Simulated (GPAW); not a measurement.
# Settings that the conductance of a Sc chain with one bond drawn out by 1.4 Å needs

Wanted: a convergence study of zero-bias transport through a Sc chain with one bond drawn out by 1.4 Å, with run times.

Program: GPAW 26.7.0. Level of theory: GPAW LCAO, PAW setups; Landauer transmission from Green's functions with principal layers (ASE), zero bias. Results are calculated unless marked as measured.

## 1. Set-up

The cell holds 12 atoms: 12 Sc. Cell: a = 9.000 Å, b = 9.000 Å, c = 35.000 Å, α = 90.0°, β = 90.0°, γ = 90.0°. Regions: left lead, 6 atoms (6 Sc); right lead, 6 atoms (6 Sc). Vacuum lies along a and b. The structure is stacked along c, and the current runs across the ab planes.

## 2. Base settings

All settings start at ordinary values; they are then varied in turn, with meshes following the cell where its length changes.

The input, run.py:

```python
import json
import numpy as np
from ase import Atoms
from ase.transport.calculators import TransportCalculator
from gpaw import GPAW, FermiDirac
from gpaw.lcao.tools import get_lcao_hamiltonian
from scipy.linalg import eigh

# The junction with lead layers at both ends, along the third cell vector
device = Atoms(
    ['Sc', 'Sc', 'Sc', 'Sc', 'Sc', 'Sc', 'Sc', 'Sc', 'Sc', 'Sc', 'Sc', 'Sc'],
    positions=[
        [4.50000, 4.50000, 1.40000],
        [4.50000, 4.50000, 4.20000],
        [4.50000, 4.50000, 7.00000],
        [4.50000, 4.50000, 9.80000],
        [4.50000, 4.50000, 12.60000],
        [4.50000, 4.50000, 15.40000],
        [4.50000, 4.50000, 19.60000],
        [4.50000, 4.50000, 22.40000],
        [4.50000, 4.50000, 25.20000],
        [4.50000, 4.50000, 28.00000],
        [4.50000, 4.50000, 30.80000],
        [4.50000, 4.50000, 33.60000]],
    cell=[[9.0, 0.0, 0.0], [0.0, 9.0, 0.0], [0.0, 0.0, 35.0]],
    pbc=True)

# One principal layer of the lead: the first 4 atoms of the device
lead = Atoms(
    ['Sc', 'Sc', 'Sc', 'Sc'],
    positions=[
        [4.50000, 4.50000, 1.40000],
        [4.50000, 4.50000, 4.20000],
        [4.50000, 4.50000, 7.00000],
        [4.50000, 4.50000, 9.80000]],
    cell=[[9.0, 0.0, 0.0], [0.0, 9.0, 0.0], [0.0, 0.0, 11.2]],
    pbc=True)

settings = dict(mode='lcao', basis='dzp', xc='LDA', h=0.2,
                occupations=FermiDirac(0.1), maxiter=250,
                mixer=dict(beta=0.1, nmaxold=8, weight=100.0),
                convergence=dict(density=0.0001))
energies = np.arange(-3, 3 + 1e-9, 0.075)
eta = 0.0001
n1, n2 = 1, 1
# k and -k transmit alike, so half of the mesh across the current serves
mesh = [(i, j) for i in range(n1) for j in range(n2) if (i, j) <= (-i % n1, -j % n2)]
weights = np.array([1 if (i, j) == (-i % n1, -j % n2) else 2 for i, j in mesh]) / (n1 * n2)


def ground_state(atoms, size, txt):
    atoms.calc = GPAW(kpts={'size': size, 'gamma': True}, symmetry={'tolerance': 1e-3}, txt=txt, **settings)
    atoms.get_potential_energy()
    return atoms.calc.get_fermi_level()


def blocks(atoms, fermi, points, nz, cells):
    """H - E_F S and S between cell 0 and the cells above it, at each point across the current."""
    kz = np.arange(nz) / nz
    calc = atoms.calc.fixed_density(kpts=[(*k, z) for k in points for z in kz], symmetry='off', txt=None)
    H, S = get_lcao_hamiltonian(calc)
    H = (H - fermi * S).reshape(len(H), len(points), nz, *S.shape[1:])
    S = S.reshape(H.shape[1:])
    phases = [np.exp(-2j * np.pi * kz * R) / nz for R in cells]
    return [(np.einsum('skzij,z->ksij', H, p), np.einsum('kzij,z->kij', S, p)) for p in phases]


def pair(a, b):
    return np.block([[a, b], [b.T.conj(), a]])


def count_channels(h, s, cells, nk=240):
    """Half the number of times that the lead's bands cross each energy, unfolded to its shortest repeat."""
    b = len(h) // cells
    bands = []
    for k in (np.arange(nk + 1) + 0.5) / nk:
        hk, sk = h[:b, :b].copy(), s[:b, :b].copy()
        for R in range(1, cells):
            phase, block = np.exp(2j * np.pi * k * R), slice(R * b, (R + 1) * b)
            hk += h[:b, block] * phase + (h[:b, block] * phase).T.conj()
            sk += s[:b, block] * phase + (s[:b, block] * phase).T.conj()
        bands.append(eigh(hk, sk, eigvals_only=True))
    below = np.array(bands)[:, :, None] < energies
    return (below[1:] != below[:-1]).sum((0, 1)) / 2


fermi_lead = ground_state(lead, (1, 1, 10), 'lead.txt')
fermi_device = ground_state(device, (1, 1, 3), 'device.txt')
T, channels, eigen, tail, misfit, shifts = [], [], [], 0.0, 0.0, []
for first in range(0, len(mesh), 771):
    points = [(i / n1, j / n2) for i, j in mesh[first:first + 771]]
    (H0k, S0k), (H1k, S1k), (H2k, _) = blocks(lead, fermi_lead, points, 5, range(3))
    [(Hk, Sk)] = blocks(device, fermi_device, points, 2, [0])
    tail = max(tail, abs(H2k).max())
    for H0, S0, H1, S1, H, S in zip(H0k, S0k, H1k, S1k, Hk, Sk):
        n = len(S0)
        # Shift the lead onto the potential of the device's first layer
        shift = ((H[:, 0, 0] - H0[:, 0, 0]) / S0[0, 0]).real.mean()
        shifts.append(shift)
        misfit = max(misfit, abs(H[:, :n, :n] - H0 - shift * S0).max())
        Tk, Ck, Ek = [], [], []
        for s in range(len(H)):
            t = s % len(H0)  # a lead without moments serves both spins
            h1, s1 = pair(H0[t] + shift * S0, H1[t] + shift * S1), pair(S0, S1)
            leads = dict(h1=h1, s1=s1, energies=energies, eta=eta, eta1=eta, eta2=eta)
            calc = TransportCalculator(h=H[s], s=S, eigenchannels=0, **leads)
            Tk.append(calc.get_transmission())
            Ck.append(count_channels(h1, s1, 8))
        T.append(Tk)
        channels.append(Ck)
        eigen.append(Ek)
T, channels = np.array(T), np.array(channels)
mean, open_channels = np.einsum('kse,k->se', T, weights), np.einsum('kse,k->se', channels, weights)

print(f'basis functions: device {len(S)}, principal layer {n}')
print(f'Fermi level: lead {fermi_lead:.4f} eV, device {fermi_device:.4f} eV; lead shifted by {np.mean(shifts):.4f} eV')
print(f'largest coupling past the next layer {tail:.2e} eV, largest misfit of the first layer {misfit:.3f} eV')
print('  E-E_F (eV)   ' + 'T (one spin)  channels')
for e, t, c in zip(energies, mean.T, open_channels.T):
    print(f'{e:10.3f}  ', *[f'{x:11.4e}' for x in t], *[f'{x:9.4f}' for x in c])

kT = 8.617333e-5 * 500
fine = np.linspace(energies[0], energies[-1], 4001)
both = np.exp(np.interp(fine, energies, np.log(np.maximum(mean.sum(0) * 2 / len(mean), 1e-30))))
fermi = lambda mu: 1 / (1 + np.exp(np.clip((fine - mu) / kT, -200, 200)))
slope = fermi(0) * (1 - fermi(0)) / kT
G = np.trapezoid(both * slope, fine) / 2
seebeck = -np.trapezoid(both * slope * fine, fine) / (2 * G * 500) * 1e6
print(f'conductance at 500 K: {G:.5g} G0 a cell; thermopower {seebeck:.4g} uV/K')
bias = [0.1, 0.2, 0.5, 1.0, 1.5, 2.0]
current = [38.74 * np.trapezoid(both * (fermi(V / 2) - fermi(-V / 2)), fine) for V in bias]
for V, I in zip(bias, current):
    print(f'current from the zero-bias T(E) at {V} V: {I:.5g} uA')
zero = abs(energies).argmin()
json.dump(dict(energies=energies.tolist(), T=mean.tolist(), channels=open_channels.tolist(), G=G, seebeck=seebeck,
               bias=bias, current=current, tail=tail, misfit=misfit, shift=np.mean(shifts), n_device=len(S), n_lead=n,
               fermi=[fermi_lead, fermi_device], energy=device.get_potential_energy(),
               moments=device.get_magnetic_moments().tolist(), mesh=mesh, weights=weights.tolist(),
               T_k=T[:, :, zero].tolist(), eigen=np.array(eigen[0]).tolist()), open('result.json', 'w'))
```

On the command line:

```
$ OMP_NUM_THREADS=1 OPENBLAS_NUM_THREADS=2 python run.py
```

Output:

```text
basis functions: device 348, principal layer 116
Fermi level: lead -1.7955 eV, device -1.8380 eV; lead shifted by 0.0014 eV
largest coupling past the next layer 2.21e-08 eV, largest misfit of the first layer 0.021 eV
  E-E_F (eV)   T (one spin)  [channel counts left out]
    -3.000    5.6711e-11
    -2.925    5.5945e-11
    -2.850    5.4697e-11
    -2.775    5.1634e-11
    -2.700    3.9270e-11
    -2.625   -7.6734e-11
    -2.550    6.1821e-03
    -2.475    5.3263e-02
    -2.400    1.0944e-01
    -2.325    1.6975e-01
    -2.250    2.3512e-01
    -2.175    3.0585e-01
    -2.100    3.7929e-01
    -2.025    4.5137e-01
    -1.950    5.1774e-01
    -1.875    5.7572e-01
[...]
2.475    3.2620e-11
     2.550    3.1759e-11
     2.625    3.2281e-11
     2.700    3.4305e-11
     2.775    8.0766e-11
     2.850    6.0265e-06
     2.925    1.6640e+00
     3.000    1.7513e+00
conductance at 500 K: 1.1222 G0 a cell; thermopower -11.33 uV/K
current from the zero-bias T(E) at 0.1 V: 8.6811 uA
current from the zero-bias T(E) at 0.2 V: 17.29 uA
current from the zero-bias T(E) at 0.5 V: 42.315 uA
current from the zero-bias T(E) at 1.0 V: 81.572 uA
current from the zero-bias T(E) at 1.5 V: 118.73 uA
current from the zero-bias T(E) at 2.0 V: 154.55 uA
```

Elapsed: 4.5 min, on 2 threads of Intel Xeon Platinum 8259CL at 2.50GHz (Skylake/Cascade Lake), shared host; peak memory 1.3 GiB.

Numbers from this step:

- conductance: 1.122 G₀
- largest coupling past the next principal layer: 2.21e-8 eV
- largest misfit of the first principal layer: 0.02117 eV
- shift that aligns the lead: 0.001422 eV
- basis functions of the junction: 348
- basis functions of a principal layer: 116
- transmission at the Fermi level (one spin): 1.146

One spin. Table of transmission, zone mean by energy, zero at the Fermi level:

energy (eV), transmission, zone mean and a bar:
```
  -3.0000       0.00 
  -2.7750       0.00 
  -2.4750       0.05 #
  -2.2500       0.24 ####
  -2.0250       0.45 ########
  -1.7250       0.66 ###########
  -1.5000       0.74 #############
  -1.2750       0.78 #############
  -0.9750       0.81 ##############
  -0.7500       0.82 ##############
  -0.5250       0.84 ##############
  -0.2250       0.88 ###############
   0.0000       1.15 ####################
   0.1500       1.24 #####################
   0.2250       1.21 #####################
   0.5250       1.12 ###################
   0.7500       1.04 ##################
   0.9750       1.02 ##################
   1.2750       1.01 #################
   1.5000       1.00 #################
   1.7250       0.89 ###############
   1.8000       0.99 #################
   2.0250       0.25 ####
   2.2500       0.00 
   2.4750       0.00 
   2.7750       0.00 
   3.0000       1.75 ##############################
```

Not self-consistent under bias; the bias window is split evenly. The current through one cell, from the zero-bias transmission by bias:

| bias (V) | current through one cell, from the zero-bias transmission (μA) |
| --- | --- |
| 0.100 | 8.68 |
| 0.200 | 17.3 |
| 0.500 | 42.3 |
| 1.000 | 81.6 |
| 1.500 | 119 |
| 2.000 | 155 |

Couplings past the next layer reach 2.2e-8 eV, small enough to drop; the matrix elements of the cell's first layer differ from the bulk lead's by up to 0.021 eV. That layer keeps its own values in the calculation, and only beyond it is the lead taken as perfect. The Fermi levels of lead and junction count from different zeros of potential, one for each periodic cell; with both set to zero, the small remaining shift is what aligns them. By hand: G = 1.122 × 77.48 μS = 86.9 μS, a resistance of 11.5 kΩ; at 0.1 V a linear junction would pass 8.69 μA, and the integral over the bias window gives 8.68 μA.

## 3. Lead periods between scatterer and principal layer, 8 atoms: buffer = 0

Lead periods next to the scatterer let its potential die away before the semi-infinite lead is joined.

System of this step: Sc chain with one bond drawn out by 1.4 Å. The cell holds 8 atoms: 8 Sc. Its edges and angles: a = 9.000 Å, b = 9.000 Å, c = 23.800 Å, α = 90.0°, β = 90.0°, γ = 90.0°. Regions: left lead, 4 atoms (4 Sc); right lead, 4 atoms (4 Sc). Vacuum lies along a and b. The structure is stacked along c, and the current runs across the ab planes.

Changes to run.py since step 2:

```diff
@@ -10,3 +10,3 @@
 device = Atoms(
-    ['Sc', 'Sc', 'Sc', 'Sc', 'Sc', 'Sc', 'Sc', 'Sc', 'Sc', 'Sc', 'Sc', 'Sc'],
+    ['Sc', 'Sc', 'Sc', 'Sc', 'Sc', 'Sc', 'Sc', 'Sc'],
     positions=[
@@ -16,11 +16,7 @@
         [4.50000, 4.50000, 9.80000],
-        [4.50000, 4.50000, 12.60000],
-        [4.50000, 4.50000, 15.40000],
+        [4.50000, 4.50000, 14.00000],
+        [4.50000, 4.50000, 16.80000],
         [4.50000, 4.50000, 19.60000],
-        [4.50000, 4.50000, 22.40000],
-        [4.50000, 4.50000, 25.20000],
-        [4.50000, 4.50000, 28.00000],
-        [4.50000, 4.50000, 30.80000],
-        [4.50000, 4.50000, 33.60000]],
-    cell=[[9.0, 0.0, 0.0], [0.0, 9.0, 0.0], [0.0, 0.0, 35.0]],
+        [4.50000, 4.50000, 22.40000]],
+    cell=[[9.0, 0.0, 0.0], [0.0, 9.0, 0.0], [0.0, 0.0, 23.8]],
     pbc=True)
```

Output:

```text
basis functions: device 232, principal layer 116
Fermi level: lead -1.7955 eV, device -1.8664 eV; lead shifted by 0.0056 eV
largest coupling past the next layer 2.21e-08 eV, largest misfit of the first layer 2.934 eV
  E-E_F (eV)   T (one spin)  [channel counts left out]
    -3.000    1.3532e-09
    -2.925    1.3681e-09
    -2.850    1.3883e-09
    -2.775    1.4120e-09
    -2.700    1.4151e-09
    -2.625    1.1093e-09
    -2.550    4.0420e-03
    -2.475    5.0403e-02
    -2.400    1.0505e-01
    -2.325    1.6499e-01
    -2.250    2.3026e-01
    -2.175    2.9943e-01
    -2.100    3.7012e-01
    -2.025    4.3906e-01
    -1.950    5.0346e-01
    -1.875    5.6119e-01
[...]
2.475    3.1754e-10
     2.550    2.9253e-10
     2.625    2.7777e-10
     2.700    2.8922e-10
     2.775    1.0325e-09
     2.850    2.1895e-06
     2.925    1.7094e+00
     3.000    1.7472e+00
conductance at 500 K: 1.1205 G0 a cell; thermopower -11.13 uV/K
current from the zero-bias T(E) at 0.1 V: 8.666 uA
current from the zero-bias T(E) at 0.2 V: 17.249 uA
current from the zero-bias T(E) at 0.5 V: 42.178 uA
current from the zero-bias T(E) at 1.0 V: 81.415 uA
current from the zero-bias T(E) at 1.5 V: 118.52 uA
current from the zero-bias T(E) at 2.0 V: 154.32 uA
```

Elapsed: 2.2 min, on 2 threads; peak memory 0.97 GiB.

This step gave:

| Item | Value |
| --- | --- |
| conductance | 1.121 G₀ |
| largest misfit of the first principal layer | 2.934 eV |
| shift that aligns the lead | 0.005617 eV |
| basis functions of the junction | 232 |
| transmission at the Fermi level (one spin) | 1.150 |

One spin. The transmission, zone mean by energy, zero at the Fermi level:

| energy (eV) | transmission, zone mean |
| --- | --- |
| -3.00 | 1.4e-9 |
| -2.77 | 1.4e-9 |
| -2.55 | 0.00404 |
| -2.40 | 0.105 |
| -2.17 | 0.299 |
| -1.95 | 0.503 |
| -1.73 | 0.653 |
| -1.57 | 0.715 |
| -1.35 | 0.769 |
| -1.12 | 0.796 |
| -0.90 | 0.813 |
| -0.75 | 0.823 |
| -0.53 | 0.836 |
| -0.30 | 0.884 |
| -0.07 | 1.01 |
| 0.00 | 1.15 |
| 0.07 | 1.21 |
| 0.15 | 1.22 |
| 0.30 | 1.19 |
| 0.53 | 1.12 |
| 0.75 | 1.04 |
| 0.90 | 1.03 |
| 1.12 | 1.02 |
| 1.35 | 1.01 |
| 1.57 | 0.951 |
| 1.73 | 0.878 |
| 1.80 | 0.994 |
| 1.95 | 0.560 |
| 2.17 | 0.0186 |
| 2.40 | 5.4e-10 |
| 2.55 | 2.9e-10 |
| 2.77 | 1.0e-9 |
| 3.00 | 1.75 |

Not self-consistent under bias; the bias window is split evenly. Current through one cell, from the zero-bias transmission against bias:

| bias (V) | current through one cell, from the zero-bias transmission (μA) |
| --- | --- |
| 0.100 | 8.67 |
| 0.200 | 17.2 |
| 0.500 | 42.2 |
| 1.000 | 81.4 |
| 1.500 | 119 |
| 2.000 | 154 |

The conductance equals that of the base run to 0.2 %. Couplings past the next layer reach 2.2e-8 eV, small enough to drop; the matrix elements of the cell's first layer differ from the bulk lead's by up to 2.9 eV. That layer keeps its own values in the calculation, and only beyond it is the lead taken as perfect.

## 4. Varying the lead periods between scatterer and principal layer, 10 atoms: buffer = 1

System of this step: Sc chain with one bond drawn out by 1.4 Å. The cell holds 10 atoms: 10 Sc. Its edges and angles: a = 9.000 Å, b = 9.000 Å, c = 29.400 Å, α = 90.0°, β = 90.0°, γ = 90.0°. Regions: left lead, 5 atoms (5 Sc); right lead, 5 atoms (5 Sc). Vacuum lies along a and b. The structure is stacked along c, and the current runs across the ab planes.

Changes to run.py since step 3:

```diff
@@ -10,3 +10,3 @@
 device = Atoms(
-    ['Sc', 'Sc', 'Sc', 'Sc', 'Sc', 'Sc', 'Sc', 'Sc'],
+    ['Sc', 'Sc', 'Sc', 'Sc', 'Sc', 'Sc', 'Sc', 'Sc', 'Sc', 'Sc'],
     positions=[
@@ -16,7 +16,9 @@
         [4.50000, 4.50000, 9.80000],
-        [4.50000, 4.50000, 14.00000],
+        [4.50000, 4.50000, 12.60000],
         [4.50000, 4.50000, 16.80000],
         [4.50000, 4.50000, 19.60000],
-        [4.50000, 4.50000, 22.40000]],
-    cell=[[9.0, 0.0, 0.0], [0.0, 9.0, 0.0], [0.0, 0.0, 23.8]],
+        [4.50000, 4.50000, 22.40000],
+        [4.50000, 4.50000, 25.20000],
+        [4.50000, 4.50000, 28.00000]],
+    cell=[[9.0, 0.0, 0.0], [0.0, 9.0, 0.0], [0.0, 0.0, 29.4]],
     pbc=True)
```

Output:

```text
basis functions: device 290, principal layer 116
Fermi level: lead -1.7955 eV, device -1.8501 eV; lead shifted by -0.0070 eV
largest coupling past the next layer 2.21e-08 eV, largest misfit of the first layer 0.102 eV
  E-E_F (eV)   T (one spin)  [channel counts left out]
    -3.000    1.9889e-10
    -2.925    1.9779e-10
    -2.850    1.9551e-10
    -2.775    1.8838e-10
    -2.700    1.5584e-10
    -2.625   -1.6003e-10
    -2.550    5.7545e-03
    -2.475    5.0602e-02
    -2.400    1.0705e-01
    -2.325    1.6927e-01
    -2.250    2.3731e-01
    -2.175    3.0969e-01
    -2.100    3.8246e-01
    -2.025    4.5268e-01
    -1.950    5.1710e-01
    -1.875    5.7389e-01
[...]
2.475    2.6053e-11
     2.550    2.8097e-11
     2.625    2.9337e-11
     2.700    3.7258e-11
     2.775    3.2285e-10
     2.850    1.2499e-01
     2.925    1.6713e+00
     3.000    1.7411e+00
conductance at 500 K: 1.1266 G0 a cell; thermopower -11.46 uV/K
current from the zero-bias T(E) at 0.1 V: 8.7122 uA
current from the zero-bias T(E) at 0.2 V: 17.337 uA
current from the zero-bias T(E) at 0.5 V: 42.321 uA
current from the zero-bias T(E) at 1.0 V: 81.537 uA
current from the zero-bias T(E) at 1.5 V: 118.7 uA
current from the zero-bias T(E) at 2.0 V: 154.51 uA
```

The job ended after 2.8 min (2 threads; peak memory 1.1 GiB).

Numbers from this step:

* conductance: 1.127 G₀
* largest misfit of the first principal layer: 0.1018 eV
* shift that aligns the lead: -0.006973 eV
* basis functions of the junction: 290
* transmission at the Fermi level (one spin): 1.157

One spin. Transmission, zone mean against energy, zero at the Fermi level:

energy (eV), transmission, zone mean and a bar:
```
  -3.0000       0.00 
  -2.7750       0.00 
  -2.4750       0.05 #
  -2.2500       0.24 ####
  -2.0250       0.45 ########
  -1.7250       0.66 ###########
  -1.5000       0.74 #############
  -1.2750       0.78 #############
  -0.9750       0.81 ##############
  -0.7500       0.82 ##############
  -0.5250       0.84 ##############
  -0.2250       0.88 ###############
   0.0000       1.16 ####################
   0.0750       1.23 #####################
   0.2250       1.21 #####################
   0.5250       1.13 ###################
   0.7500       1.04 ##################
   0.9750       1.03 ##################
   1.2750       1.01 #################
   1.5000       1.01 #################
   1.7250       0.89 ###############
   1.8000       1.00 #################
   2.0250       0.26 ####
   2.2500       0.00 
   2.4750       0.00 
   2.7750       0.00 
   3.0000       1.74 ##############################
```

Not self-consistent under bias; the bias window is split evenly. Current through one cell, from the zero-bias transmission against bias:

| bias (V) | current through one cell, from the zero-bias transmission (μA) |
| --- | --- |
| 0.100 | 8.71 |
| 0.200 | 17.3 |
| 0.500 | 42.3 |
| 1.000 | 81.5 |
| 1.500 | 119 |
| 2.000 | 155 |

The conductance, 1.13 G₀, lies 0.4 % above that of the base run. Couplings past the next layer reach 2.2e-8 eV, small enough to drop; the matrix elements of the cell's first layer differ from the bulk lead's by up to 0.10 eV. That layer keeps its own values in the calculation, and only beyond it is the lead taken as perfect.

(Continued in part 2 of 4.)

[Logs are printed without paths, hosts, clocks, repeated set-up lines and the standing remarks that a program may print on its own settings, such as how far it seeks lower states.]

[Hosts, paths, dates, database ids (printed as entryN), source tags and the programs' standing remarks are cut or masked in the printed files.]
